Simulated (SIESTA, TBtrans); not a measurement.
# SZP against a PBE, DZP reference: layers and gaps between bulk metals

How far does the conductance move between the reference level (PBE, DZP, the Hamiltonian of a periodic cell) and SZP, and what does the change save or cost?

Set-up. SIESTA 5.4.2 with TranSIESTA and TBtrans: numerical atomic orbitals, PseudoDojo norm-conserving files converted to PSML, energy shift 0.01 Ry unless named, half-infinite leads by self-energies, 300 K. The conductance is the thermal mean of T(E) in units of G0 = 2e²/h for one cell. Reference: PBE, DZP, the Hamiltonian of a periodic cell. Compared level: one orbital a valence shell with polarisation, also from a periodic cell. Both levels of a row ran on one geometry, relaxed or as built as listed.

The runs side by side:

```
row                                                             junction  relaxed  channels of the lead, reference  G (G0), reference  G (G0), SZP   ratio  r.m.s. difference of T(E), ±0.6 eV  core-min, reference  core-min, SZP
  1     5 atomic layers of Ge(001), Ge-terminated, between Fe(100) leads      yes                             2.89              0.371        0.360   0.973                               0.058                  560            210
  2   9 atomic layers of GaSb(001), Sb-terminated, between Mo(100) leads      yes                             3.32              0.205        0.207    1.01                               0.012                   55             23
  3                           1 layer of MgO(001) between Fe (100) leads      yes                             1.41              0.189        0.159   0.838                               0.016                   85             32
  4                  7 atomic layers of Si(001) between CoSi2(001) leads      yes                             1.54              0.112       0.0991   0.889                               0.013                   93             34
  5     7 atomic layers of AlP(001), P-terminated, between Al(100) leads      yes                             3.17             0.0712       0.0622   0.874                               0.018                   15            8.1
  6    11 atomic layers of InP(001), P-terminated, between Ag(100) leads      yes                             1.84             0.0135       0.0116   0.861                              0.0037                   39             16
  7    13 atomic layers of InP(001), P-terminated, between Ag(100) leads      yes                             1.84            0.00592      0.00502   0.848                              0.0021                   65             24
  8    21 atomic layers of InP(001), P-terminated, between Ag(100) leads      yes                             1.83            0.00252      0.00182   0.723                              0.0019                   71             29
  9                           4 layers of MgO(001) between Au(100) leads   partly                             0.93            0.00197      0.00231    1.17                              4.9e−4                   14            6.1
 10  17 atomic layers of ZnSe(001), Se-terminated, between Au(100) leads      yes                             1.92            5.39e−4      5.87e−6  0.0109                              0.0027                   87             29
```

**Reading.** 2 of the 10 junctions come within 10 % of PBE with DZP, and 9 within a factor of 2. The geometric mean of the ratios, exp of the mean of their logarithms, is exp(−0.545) = 0.580, so SZP leans low here: 8 of 10 ratios lie on that side of 1; without the row that departs most the mean is 0.902. The largest departure in the logarithm is row 10 (17 atomic layers of ZnSe(001), Se-terminated, between Au(100) leads), a ratio of 0.0109. The cost is 0.33 to 0.55 times that of the reference, 0.39 at the median.

What the numbers leave out: DZP is a reference here, not the truth: the basis is incomplete, most of all across vacuum, semilocal functionals misplace levels, and spin-orbit coupling is left out. Rows 1 and 3 are spin-polarised from a ferromagnetic start (T and channels are means of the spins), the others not. Films keep the lead's in-plane lattice, and transverse meshes can differ between rows. Times come from shared hosts. Of the 1065 sessions of this class, the number left out whole is 284, for an early edition of the runs, faulty files, no convergence, a gapped lead or one at a band edge, G over 15 % from T(E_F), a Fermi level near vacuum, forces over 9 eV/Å or a relaxation far from its end, over 0.1 electron out of balance, couplings past the next layer or a poor join to the electrodes, a rerun that disagreed, or no guest. 242 sessions, partly the same, have records that are kept apart from joined tables.

Wall times in the study that this comes from, which may hold more runs than are used here, on shared hosts:

| program | run | level | formula | atoms | k-mesh | basis | transverse mesh | hardware | runs | wall time |
| --- | --- | --- | --- | --- | --- | --- | --- | --- | --- | --- |
| SIESTA | relaxation | PBE, spin-polarised | Fe34Ge5 | 39 | 3×3×1 | DZP | – | 8 MPI ranks of Arm Neoverse N1 | 1 | 53 min |
| SIESTA | SCF | PBE, spin-polarised | Fe; Fe34Ge5 | 12 to 39 | 6×6×2 | DZP; SZP | 12×12 | 8 MPI ranks of Arm Neoverse N1 | 4 | 47 s to 37 min each |
| TBtrans | transmission | PBE, spin-polarised | Fe34Ge5 | 39 | 6×6×2 | DZP; SZP | 12×12 | 8 MPI ranks of Arm Neoverse N1 | 2 | 11 to 32 min each |
| SIESTA | relaxation | PBE | various | 35 to 47 | 3×3×1 to 4×4×1 | DZP | – | 4 MPI ranks of Arm Neoverse V1 | 4 | 4.3 to 16 min each |
| SIESTA | SCF | PBE | various | 8 to 47 | 6×6×2 to 8×8×2 | DZP; SZP | 8×8 to 14×14 | 4 MPI ranks of Arm Neoverse V1 | 16 | 12 s to 14 min each |
| TBtrans | transmission | PBE | various | 35 to 47 | 6×6×2 to 8×8×2 | DZP; SZP | 8×8 to 14×14 | 4 MPI ranks of Arm Neoverse V1 | 8 | 61 s to 10 min each |
| SIESTA | relaxation | PBE, spin-polarised | MgFe17O | 19 | 4×4×1 | DZP | – | 4 MPI ranks of Arm Neoverse V1 | 1 | 11 min |
| SIESTA | SCF | PBE, spin-polarised | Fe; MgFe17O | 6 to 19 | 10×10×2 | DZP; SZP | 18×18 | 4 MPI ranks of Arm Neoverse V1 | 4 | 41 s to 10 min each |
| TBtrans | transmission | PBE, spin-polarised | MgFe17O | 19 | 10×10×2 | DZP; SZP | 18×18 | 4 MPI ranks of Arm Neoverse V1 | 2 | 3.4 to 9.9 min each |
| SIESTA | relaxation | PBE | Al29P4; In5Ag26P6; Zn8Au26Se9 | 33 to 43 | 3×3×1 to 4×4×1 | DZP | – | 4 MPI ranks of Arm Neoverse V2 | 3 | 5 to 14 min each |
| SIESTA | SCF | PBE | various | 8 to 43 | 6×6×2 | DZP; SZP | 12×12 | 4 MPI ranks of Arm Neoverse V2 | 12 | 7.7 s to 15 min each |
| TBtrans | transmission | PBE | Al29P4; In5Ag26P6; Zn8Au26Se9 | 33 to 43 | 6×6×2 | DZP; SZP | 12×12 | 4 MPI ranks of Arm Neoverse V2 | 6 | 30 s to 6 min each |
| SIESTA | SCF | PBE | Au; MgAu3O | 4 to 20 | 10×10×2 | DZP; SZP | 18×18 | 8 MPI ranks of Arm Neoverse V2 | 4 | 3.6 to 61 s each |
| TBtrans | transmission | PBE | MgAu3O | 20 | 10×10×2 | DZP; SZP | 18×18 | 8 MPI ranks of Arm Neoverse V2 | 2 | 14 to 35 s each |

Each time is that of one step. Some steps read the files of earlier runs, which need not all be listed here.

[Logs are printed without paths, hosts, clocks, repeated set-up lines and the standing remarks that a program may print on its own settings, such as how far it seeks lower states.]
